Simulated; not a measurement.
Rows from a G0W0 calculation on WTe2/WTe2 (multilayer of trigonal-prismatic sheets) (G0W0 on PBEsol, plane waves, PAW; 9×9×1 mesh, 599 empty bands, screening to 70 eV), in eV. Spin-orbit coupling is left out.

```
row                      k  band   start       Σx  Σc at the solution      Vxc
  A  (0.222, 0.222, 0.000)    c1  -3.588  -13.437              -3.247  -17.116
  B  (0.222, 0.222, 0.000)    v1  -5.096  -17.910               0.710  -17.226
  C                      Γ    v1  -4.546  -18.108               0.461  -17.700
  D                      Γ    c1  -1.426  -12.784              -3.798  -17.066
  E  (0.222, 0.222, 0.000)    c2  -2.992  -13.298              -3.551  -17.306
  F                      Γ    v2  -5.442  -19.753               0.977  -18.866
```

**Question.** Work out each quasiparticle level and how far it moved.

The quasiparticle equation reads E = start + Σx + Σc(E) − Vxc.

```csv
row,E (eV),shift (eV)
A,-3.155,+0.433
B,-5.070,+0.026
C,-4.493,+0.053
D,-0.942,+0.484
E,-2.535,+0.457
F,-5.352,+0.090
```

The gap over the computed points goes from 0.96 eV to 1.34 eV.

Limits: not at the basis limit; coarse mesh for a sheet; no spin-orbit coupling.

Cost of the run (G0W0, PBEsol, Te2W, 6 atoms, k-mesh 9×9×1, cutoff 420 eV, 599 empty bands, screening cutoff 70 eV, contour deformation): 98 s of wall time on 1 × NVIDIA H100 80GB HBM3 (shared by up to 6 runs) with 3 threads of AMD EPYC 7R13 (Zen 3), shared host.

[Paths, hosts, dates, memory and timing lines, banners, echoed tables and standing remarks are left out of the program output.]

[Logs are printed without paths, hosts, clocks, repeated set-up lines and the standing remarks that a program may print on its own settings, such as how far it seeks lower states.]

[Runs of the session that timed out or met a known fault of the program may be left out.]

[Cells called generated may have been cut or substituted from an entry of the Crystallography Open Database or the Materials Project.]

[Hosts, paths, dates, database ids (printed as entryN), source tags and the programs' standing remarks are cut or masked in the printed files.]
